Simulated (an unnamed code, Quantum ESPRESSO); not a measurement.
# black arsenene, 1 layer: simulated STM images, part 2 of 2

Aim: filled- and empty-state images of black arsenene, 1 layer in the Tersoff-Hamann picture.

Quantum ESPRESSO 7.5; plane-wave DFT, PBE, GBRV ultrasoft pseudopotentials; geometry and cross-check by the unnamed code with PAW datasets.

So far. Step 2 (Geometry from the unnamed code): The relaxation lowers the energy by 87 meV an atom. Step 4 (Electrostatic potential): The vacuum is flat to 0.1 meV/Å, so its level is well defined. Inside the slab the curve depends on the local part of the pseudopotentials; only the vacuum level has a meaning of its own.

## (7) States from 0 to 1 eV

ildos1.in reads:

```
&inputpp
  prefix = 'nscf'
  outdir = './out'
  filplot = 'ildos1.dat'
  plot_num = 10
  emin = -1.106
  emax = -0.106
/
```

Launch:

```
> OMP_NUM_THREADS=1 mpirun -n 4 pp.x -in ildos1.in > ildos1.out
```

Read from the output:

```
corrugation, 0 to 1 eV, current set at 2.5 Å                                   : 0.4928 Å
corrugation, 0 to 1 eV, current set at 3.5 Å                                   : 0.2463 Å
decay constant κ of the states from 0 to 1 eV (the density falls as exp(−2κz)) : 0.9049 Å⁻¹
```

Window 0 to 1 eV. Planar mean of the window's density against height over the top atom:

| height over the top atom (Å) | planar mean of the window's density (e/Å³) |
| --- | --- |
| 1.50 | 0.00409 |
| 1.70 | 0.00307 |
| 1.90 | 0.00227 |
| 2.10 | 0.00166 |
| 2.30 | 0.00121 |
| 2.50 | 8.7e-4 |
| 2.70 | 6.2e-4 |
| 2.90 | 4.4e-4 |
| 3.10 | 3.1e-4 |
| 3.30 | 2.1e-4 |
| 3.50 | 1.5e-4 |
| 3.70 | 1.0e-4 |
| 3.90 | 6.9e-5 |
| 4.10 | 4.7e-5 |
| 4.30 | 3.2e-5 |
| 4.50 | 2.2e-5 |
| 4.70 | 1.5e-5 |
| 4.90 | 1.0e-5 |

Density over a1 and a2. Window 0 to 1 eV about the Fermi level; constant height, 2.5 Å over the top atom.

Values in units of 1e-3 e/Å³, 12 rows by 16 columns, each cell a mean:
```
0.9 0.7 0.6 0.6 0.6 0.6 0.6 0.7 0.8 0.9 1.1 1.2 1.2 1.2 1.1 1.0
0.8 0.7 0.6 0.6 0.6 0.6 0.7 0.7 0.8 1.0 1.1 1.2 1.2 1.2 1.1 1.0
0.8 0.7 0.6 0.6 0.6 0.6 0.7 0.8 0.9 1.0 1.1 1.2 1.2 1.2 1.1 1.0
0.8 0.7 0.6 0.6 0.6 0.6 0.7 0.8 0.9 1.0 1.1 1.2 1.2 1.1 1.0 0.9
0.8 0.7 0.6 0.6 0.6 0.6 0.7 0.8 0.9 1.1 1.2 1.2 1.2 1.1 1.0 0.9
0.8 0.7 0.6 0.6 0.6 0.6 0.7 0.8 1.0 1.1 1.2 1.2 1.2 1.1 1.0 0.9
0.8 0.7 0.6 0.6 0.6 0.6 0.7 0.8 1.0 1.1 1.2 1.2 1.2 1.1 1.0 0.9
0.8 0.7 0.6 0.6 0.6 0.6 0.7 0.8 0.9 1.1 1.2 1.2 1.2 1.1 1.0 0.9
0.8 0.7 0.6 0.6 0.6 0.6 0.7 0.8 0.9 1.0 1.1 1.2 1.2 1.1 1.0 0.9
0.8 0.7 0.6 0.6 0.6 0.6 0.7 0.8 0.9 1.0 1.1 1.2 1.2 1.2 1.1 1.0
0.9 0.7 0.6 0.6 0.6 0.6 0.6 0.7 0.8 1.0 1.1 1.2 1.2 1.2 1.1 1.0
0.9 0.7 0.6 0.6 0.6 0.6 0.6 0.7 0.8 0.9 1.1 1.2 1.2 1.2 1.1 1.0
```
Columns: a1 from 0 to 0.978; rows upwards: a2 from 0 to 0.969.

Tip height over the top atom over a1 and a2. Window 0 to 1 eV about the Fermi level; constant current, set by the mean density at 2.5 Å.

Values in Å, 12 rows by 16 columns, each cell a mean:
```
2.50 2.39 2.29 2.22 2.20 2.22 2.29 2.38 2.47 2.55 2.62 2.66 2.68 2.68 2.64 2.58
2.48 2.39 2.29 2.22 2.20 2.23 2.31 2.40 2.48 2.56 2.62 2.66 2.68 2.67 2.63 2.57
2.47 2.37 2.28 2.22 2.20 2.24 2.32 2.42 2.51 2.58 2.64 2.67 2.67 2.66 2.62 2.55
2.44 2.35 2.26 2.21 2.21 2.26 2.34 2.44 2.53 2.60 2.65 2.67 2.67 2.65 2.60 2.53
2.42 2.33 2.25 2.20 2.21 2.26 2.35 2.46 2.55 2.62 2.66 2.68 2.67 2.64 2.58 2.51
2.41 2.32 2.24 2.20 2.21 2.26 2.36 2.46 2.56 2.63 2.67 2.68 2.67 2.63 2.57 2.50
2.41 2.32 2.24 2.20 2.21 2.26 2.36 2.46 2.55 2.62 2.67 2.68 2.67 2.63 2.58 2.50
2.43 2.34 2.25 2.21 2.21 2.26 2.35 2.45 2.54 2.61 2.66 2.68 2.67 2.64 2.59 2.52
2.45 2.36 2.27 2.21 2.20 2.25 2.34 2.43 2.52 2.60 2.65 2.67 2.67 2.65 2.60 2.54
2.47 2.38 2.28 2.22 2.20 2.24 2.32 2.41 2.50 2.57 2.63 2.66 2.67 2.66 2.62 2.56
2.49 2.39 2.29 2.22 2.20 2.23 2.30 2.39 2.48 2.56 2.62 2.66 2.68 2.67 2.64 2.58
2.50 2.39 2.29 2.22 2.20 2.22 2.29 2.37 2.46 2.55 2.61 2.66 2.68 2.68 2.64 2.59
```
Columns: a1 from 0 to 0.978; rows upwards: a2 from 0 to 0.969.

Density over a1 and a2. Window 0 to 1 eV about the Fermi level; constant height, 3.5 Å over the top atom.

Ten even steps from '_' (1.16 × 1e-4 e/Å³) to '@' (1.81 × 1e-4 e/Å³), each cell a mean:
```
++==--::..____________....::--==++**##%%%%@@@@@@@@@@%%%%##**
++==::::..____________....::--==++**##%%%%@@@@@@@@@@%%%%##**
==--::::..____________....::--==++**##%%@@@@@@@@@@@@%%%%****
==--::::..____________....::--==++**##%%@@@@@@@@@@@@%%##****
==--::....____________..::::--==++**##%%@@@@@@@@@@@@%%##**++
==--::....____________..::::--==****##%%@@@@@@@@@@@@%%##**++
==--::..______________..::--==++**##%%%%@@@@@@@@@@%%%%##**++
==--::..____________....::--==++**##%%%%@@@@@@@@@@%%%%##**++
----::..____________....::--==++**##%%@@@@@@@@@@@@%%####**++
----::..____________....::--==++**##%%@@@@@@@@@@@@%%####++==
----::..____________....::--==++**##%%@@@@@@@@@@@@%%####++++
--::::..____________....::--==++**##%%@@@@@@@@@@@@%%####++==
----::..____________....::--==++**##%%@@@@@@@@@@@@%%####++++
==--::..____________....::--==++**##%%%%@@@@@@@@@@%%%%##**++
==--::..____________....::--==++**##%%%%@@@@@@@@@@%%%%##**++
==--::....____________..::::====****%%%%@@@@@@@@@@@@%%##**++
==--::....____________..::::--==++**##%%@@@@@@@@@@@@%%##**++
==--::::..____________..::::--==++**##%%@@@@@@@@@@@@%%##**++
==--::::..____________....::--==++**##%%@@@@@@@@@@@@%%##****
++==::::..____________....::--==++**##%%%%@@@@@@@@@@%%%%##**
++==--::..____________....::--==++**##%%%%@@@@@@@@@@%%%%##**
++==--::..______________..::--==++**##%%%%@@@@@@@@@@%%%%##**
```
Columns: a1 from 0 to 0.978; rows upwards: a2 from 0 to 0.969.

Tip height over the top atom over a1 and a2. Window 0 to 1 eV about the Fermi level; constant current, set by the mean density at 3.5 Å.

Values in Å, 12 rows by 16 columns, each cell a mean:
```
3.49 3.45 3.40 3.37 3.36 3.37 3.41 3.45 3.50 3.54 3.57 3.60 3.60 3.59 3.57 3.54
3.49 3.44 3.40 3.37 3.36 3.38 3.41 3.46 3.50 3.54 3.57 3.59 3.60 3.59 3.57 3.53
3.48 3.44 3.40 3.37 3.36 3.38 3.42 3.46 3.51 3.55 3.58 3.60 3.60 3.59 3.56 3.53
3.48 3.43 3.39 3.37 3.37 3.39 3.42 3.47 3.52 3.55 3.58 3.60 3.60 3.59 3.56 3.52
3.47 3.42 3.39 3.37 3.37 3.39 3.43 3.48 3.52 3.56 3.59 3.60 3.60 3.58 3.55 3.52
3.47 3.42 3.38 3.37 3.37 3.39 3.43 3.48 3.52 3.56 3.59 3.60 3.60 3.58 3.55 3.51
3.47 3.42 3.38 3.37 3.37 3.39 3.43 3.48 3.52 3.56 3.59 3.60 3.60 3.58 3.55 3.51
3.47 3.43 3.39 3.36 3.37 3.39 3.43 3.47 3.52 3.56 3.59 3.60 3.60 3.58 3.56 3.52
3.48 3.43 3.39 3.37 3.36 3.39 3.42 3.47 3.51 3.55 3.58 3.60 3.60 3.59 3.56 3.52
3.49 3.44 3.40 3.37 3.36 3.38 3.42 3.46 3.51 3.55 3.58 3.59 3.60 3.59 3.57 3.53
3.49 3.44 3.40 3.37 3.36 3.38 3.41 3.45 3.50 3.54 3.57 3.59 3.60 3.59 3.57 3.54
3.50 3.45 3.40 3.37 3.36 3.37 3.41 3.45 3.50 3.54 3.57 3.60 3.60 3.59 3.57 3.54
```
Columns: a1 from 0 to 0.978; rows upwards: a2 from 0 to 0.969.

## (8) States from -0.3 to 0 eV

ildos2.in reads:

```
&inputpp
  prefix = 'nscf'
  outdir = './out'
  filplot = 'ildos2.dat'
  plot_num = 10
  emin = -1.406
  emax = -1.106
/
```

Launch:

```
> OMP_NUM_THREADS=1 mpirun -n 4 pp.x -in ildos2.in > ildos2.out
```

Window -0.3 to 0 eV. The planar mean of the window's density stays at 0 e/Å³ for height over the top atom from 1.5 to 4.9 Å.

The density is 0 e/Å³ all over the map of a1 and a2.

## (9) Image for the window 0 to 2.2 eV

ildos3.in reads:

```
&inputpp
  prefix = 'nscf'
  outdir = './out'
  filplot = 'ildos3.dat'
  plot_num = 10
  emin = -1.106
  emax = 1.094
/
```

Launch:

```
> OMP_NUM_THREADS=1 mpirun -n 4 pp.x -in ildos3.in > ildos3.out
```

Read from the output:

| Quantity | Value |
| --- | --- |
| corrugation, 0 to 2.2 eV, current set at 2.5 Å | 0.5050 Å |
| corrugation, 0 to 2.2 eV, current set at 3.5 Å | 0.2418 Å |
| decay constant κ of the states from 0 to 2.2 eV (the density falls as exp(−2κz)) | 0.9018 Å⁻¹ |

Window 0 to 2.2 eV. Planar mean of the window's density against height over the top atom:

| height over the top atom (Å) | planar mean of the window's density (e/Å³) |
| --- | --- |
| 1.50 | 0.0178 |
| 1.70 | 0.0131 |
| 1.90 | 0.00962 |
| 2.10 | 0.00699 |
| 2.30 | 0.00504 |
| 2.50 | 0.00361 |
| 2.70 | 0.00257 |
| 2.90 | 0.00182 |
| 3.10 | 0.00127 |
| 3.30 | 8.9e-4 |
| 3.50 | 6.2e-4 |
| 3.70 | 4.2e-4 |
| 3.90 | 2.9e-4 |
| 4.10 | 2.0e-4 |
| 4.30 | 1.4e-4 |
| 4.50 | 9.2e-5 |
| 4.70 | 6.3e-5 |
| 4.90 | 4.3e-5 |

Tip height over the top atom over a1 and a2. Window 0 to 2.2 eV about the Fermi level; constant current, set by the mean density at 2.5 Å.

Ten even steps from '0' (2.18 Å) to '9' (2.69 Å), each cell a mean:
```
765432100000123456778999999998
765432100000123456778999999988
765432100001234456788999999988
654321100011234567788999999887
654321000012345567889999998877
543321000112345677889999988876
543211000123456678899999988766
432210000123456788999999887765
432100000123456788999999887765
332100000123457789999999887655
331100000123567789999999887654
332100000123557789999999887655
432100000123456789999999887665
432110000123456788999999887765
543210000123456778899999988766
543211000112345678889999988776
654321000012345667889999998877
654321100011234567788999999887
765422100001234566788999999987
765432100001123456778999999988
765432100000123456778999999988
765432100000123456778999999998
```
Columns: a1 from 0 to 0.978; rows upwards: a2 from 0 to 0.969.

## (10) The same in the unnamed code

A second code with its own PAW datasets, on the same atoms.

Level of this step: plane-wave DFT, PBE, unnamed-code PAW (unnamed code).

input.yaml reads:

```yaml
crystal:
  lattice:
    - [4.75, 0.0, 0.0]
    - [0.0, 3.68, 0.0]
    - [0.0, 0.0, 18.48]
  atoms:
    - { symbol: As, position: [0.0712383317, 0.0, 0.435164282] }
    - { symbol: As, position: [0.4287854636, 0.5, 0.4351653632] }
    - { symbol: As, position: [0.9287616683, 0.0, 0.564835718] }
    - { symbol: As, position: [0.5712145364, 0.5, 0.5648346368] }
kpoints:
  mp_grid: { grid: [14, 18, 1] }
hamiltonian:
  xc: pbe
scf:
  occupations: { method: fermi_dirac, width: 0.05 }
  convergence: { dr2_threshold: 1.0e-08 }
output:
  band_densities:
    - { e_range: [-1.0, 0.0] }
    - { e_range: [0.0, 1.0] }
    - { e_range: [-0.3, 0.0] }
    - { e_range: [0.0, 2.2] }
  write_potential: true
  write_density: true
  volumetric_format: npy
```

Launch:

```
> dft run input.yaml --threads 4 --pin off --max-ram 8192MiB --backend cpu --events-out ev --progress --plain --runs-dir out
```

Elapsed: 15 s, on 4 threads; peak memory 1.2 GiB.

Numbers from this step:

- free energy: -19424.3900 eV
- Fermi energy: -0.2752 eV
- gap by band count: 0.8001 eV
- corrugation, -1 to 0 eV, current set at 2.5 Å: 1.062 Å
- corrugation, -1 to 0 eV, current set at 3.5 Å: 0.6555 Å
- decay constant κ of the states from -1 to 0 eV (the density falls as exp(−2κz)): 1.274 Å⁻¹
- apparent barrier height (κ/0.512)², -1 to 0 eV: 6.181 eV
- corrugation, 0 to 1 eV, current set at 2.5 Å: 0.4983 Å
- corrugation, 0 to 1 eV, current set at 3.5 Å: 0.2415 Å
- decay constant κ of the states from 0 to 1 eV (the density falls as exp(−2κz)): 0.9493 Å⁻¹
- apparent barrier height (κ/0.512)², 0 to 1 eV: 3.434 eV
- corrugation, 0 to 2.2 eV, current set at 2.5 Å: 0.5065 Å
- corrugation, 0 to 2.2 eV, current set at 3.5 Å: 0.2401 Å
- decay constant κ of the states from 0 to 2.2 eV (the density falls as exp(−2κz)): 0.9409 Å⁻¹

Tip height over the top atom over a1 and a2. Window -1 to 0 eV about the Fermi level; constant current, set by the mean density at 2.5 Å.

Ten even steps from '_' (1.75 Å) to '@' (2.81 Å):
```
@@@@@@%%%%##**++--::______::::----------::--==++**##%%%%@@@@@@@@
@@@@@@%%%%##**==--..____..::--==========----==++**##%%%%@@@@@@@@
@@@@%%%%##**++==--......::--==++++++++++======++**####%%%%@@@@@@
@@%%%%%%##**++==::....::--==++**********++++++++****##%%%%%%@@@@
%%%%%%##**++==--::..::--==++****######******++++++**####%%%%%%%%
%%####****++--::..::--==++**##############****++++++**######%%%%
####****++==--::::--==++**####%%%%%%%%%%####****++++++****######
******++==--::..::--++**####%%%%%%@@%%%%%%####**++++++++********
++++++==--::....::==++**##%%%%@@@@@@@@@@%%%%####**++====++++++++
++====--::..__..--==**####%%@@@@@@@@@@@@@@%%%%##**++==========++
==----::..____::--++**##%%%%@@@@@@@@@@@@@@%%%%##**++==------====
----::..______::--++**##%%%%@@@@@@@@@@@@@@%%%%##**++==--::------
----::..______::--++**##%%%%@@@@@@@@@@@@@@%%%%##**++==--::------
==----::..____::--++**##%%%%@@@@@@@@@@@@@@%%%%##**++==------====
++====--::..__..--==**####%%@@@@@@@@@@@@@@%%%%##**++==========++
++++++==--::....::==++**##%%%%@@@@@@@@@@%%%%####**++====++++++++
******++==--::..::--++**####%%%%%%@@%%%%%%####**++++++++********
####****++==--::::--==++**####%%%%%%%%%%####****++++++****######
%%####****++--::..::--==++**##############****++++++**######%%%%
%%%%%%##**++==--::..::--==++****######******++++++**####%%%%%%%%
@@%%%%%%##**++==::....::--==++**********++++++++****##%%%%%%@@@@
@@@@%%%%##**++==--......::--==++++++++++======++**####%%%%@@@@@@
@@@@@@%%%%##**==--..____..::--==========----==++**##%%%%@@@@@@@@
@@@@@@%%%%##**++--::______::::----------::--==++**##%%%%@@@@@@@@
@@@@@@%%%%##**++--::______..::--------::::--==++**##%%@@@@@@@@@@
```
Columns: a1 from 0 to 0.969; rows upwards: a2 from 0 to 0.96.

Tip height over the top atom over a1 and a2. Window -1 to 0 eV about the Fermi level; constant current, set by the mean density at 3.5 Å.

Values in Å, 12 rows by 16 columns, each cell a mean:
```
3.66 3.59 3.47 3.30 3.12 3.07 3.20 3.33 3.42 3.46 3.49 3.53 3.59 3.64 3.68 3.69
3.62 3.55 3.42 3.25 3.11 3.13 3.28 3.40 3.48 3.51 3.52 3.54 3.58 3.62 3.65 3.66
3.56 3.48 3.35 3.19 3.11 3.22 3.38 3.49 3.55 3.57 3.57 3.56 3.56 3.59 3.60 3.60
3.49 3.40 3.25 3.12 3.15 3.31 3.46 3.56 3.62 3.63 3.62 3.59 3.56 3.55 3.55 3.53
3.41 3.31 3.16 3.08 3.19 3.37 3.52 3.61 3.66 3.67 3.65 3.61 3.56 3.52 3.50 3.47
3.37 3.26 3.11 3.06 3.21 3.40 3.54 3.63 3.68 3.69 3.67 3.62 3.56 3.51 3.47 3.43
3.38 3.27 3.13 3.07 3.20 3.39 3.53 3.63 3.68 3.69 3.66 3.62 3.56 3.51 3.48 3.44
3.45 3.35 3.20 3.09 3.17 3.34 3.49 3.59 3.64 3.66 3.64 3.60 3.56 3.53 3.52 3.50
3.53 3.44 3.30 3.15 3.13 3.27 3.42 3.53 3.59 3.61 3.60 3.57 3.56 3.57 3.58 3.57
3.60 3.52 3.39 3.22 3.11 3.18 3.33 3.45 3.52 3.54 3.55 3.55 3.57 3.60 3.63 3.63
3.64 3.57 3.45 3.28 3.11 3.10 3.24 3.37 3.44 3.48 3.51 3.54 3.58 3.63 3.67 3.67
3.67 3.59 3.48 3.31 3.12 3.06 3.18 3.32 3.40 3.45 3.49 3.53 3.59 3.65 3.69 3.69
```
Columns: a1 from 0 to 0.969; rows upwards: a2 from 0 to 0.96.

## (11) SCF with pw.x, with conv_thr = 1e-10

A sensitivity test on the input.

Level of this step: plane-wave DFT, PBE, GBRV ultrasoft pseudopotentials (Quantum ESPRESSO 7.5).

scf.w0.in reads:

```
&control
  prefix = 'scf.w0'
  outdir = './out'
  pseudo_dir = './pseudo'
  calculation = 'scf'
  tprnfor = .true.
/
&system
  ibrav = 0
  nat = 4
  ntyp = 1
  ecutwfc = 40
  ecutrho = 200
  occupations = 'smearing'
  smearing = 'gaussian'
  degauss = 0.01
/
&electrons
  conv_thr = 1e-10
  mixing_beta = 0.4
  electron_maxstep = 120
  mixing_mode = 'local-TF'
/
ATOMIC_SPECIES
  As  74.9216  as_pbe_v1.uspp.F.UPF
CELL_PARAMETERS angstrom
  4.75000000000000 0.00000000000000 0.00000000000000
  0.00000000000000 3.68000000000000 0.00000000000000
  0.00000000000000 0.00000000000000 18.48000000000000
ATOMIC_POSITIONS crystal
  As  0.071238331714 -0.000000000000 0.435164282021
  As  0.428785463578 0.500000000000 0.435165363160
  As  0.928761668286 -0.000000000000 0.564835717979
  As  0.571214536422 0.500000000000 0.564834636840
K_POINTS automatic
  8 8 1 0 0 0
```

Launch:

```
> OMP_NUM_THREADS=1 mpirun -n 4 pw.x -nk 4 -in scf.w0.in > scf.w0.out
```

Beside the run it was changed from:

| quantity | this run | unchanged run | difference |
| --- | --- | --- | --- |
| free energy (eV) | -2191.546 | -2191.546 | -2.7e-7 |
| SCF iterations | 14 | 11 |  |

The free energy moves by -6.8e-05 meV an atom.

## (12) What came out

- corrugation, -1 to 0 eV, current set at 2.5 Å: 1.06 Å
- corrugation, -1 to 0 eV, current set at 3.5 Å: 0.74 Å
- corrugation, 0 to 1 eV, current set at 2.5 Å: 0.49 Å
- corrugation, 0 to 1 eV, current set at 3.5 Å: 0.25 Å
- corrugation, 0 to 2.2 eV, current set at 2.5 Å: 0.50 Å
- corrugation, 0 to 2.2 eV, current set at 3.5 Å: 0.24 Å

What this shows: The largest range of heights, 1.06 Å, belongs to the window -1 to 0 eV. For filled states (-1 to 0 eV) the brightest point lies 0.2 Å, in the plane, from a top As atom, and the map's contrast (largest over least) is 12. For empty states (0 to 1 eV) the brightest point lies 0.6 Å, in the plane, from a top As atom, and the map's contrast (largest over least) is 2.2. A free electron at the Fermi level would decay with κ = 0.512 √4.20 = 1.05 1/Å; the first window decays with 1.31 1/Å, as deeper states and momentum along the surface both add to κ. Corrugations from the two codes differ by at most 0.09 Å. The images are Tersoff-Hamann maps for an s-wave tip at heights below those of a real microscope, with no tip-induced band bending. The Fermi level lies inside the gap, where the smearing puts it; windows count from there.

[Logs are printed without paths, hosts, clocks, repeated set-up lines and the standing remarks that a program may print on its own settings, such as how far it seeks lower states.]

[Hosts, paths, dates, database ids (printed as entryN), source tags and the programs' standing remarks are cut or masked in the printed files.]

[Maps of the electrostatic potential energy from the unnamed code leave out the sawtooth potential of an applied field or a dipole correction, so their vacuum need not be flat; planar profiles and work functions include it.]
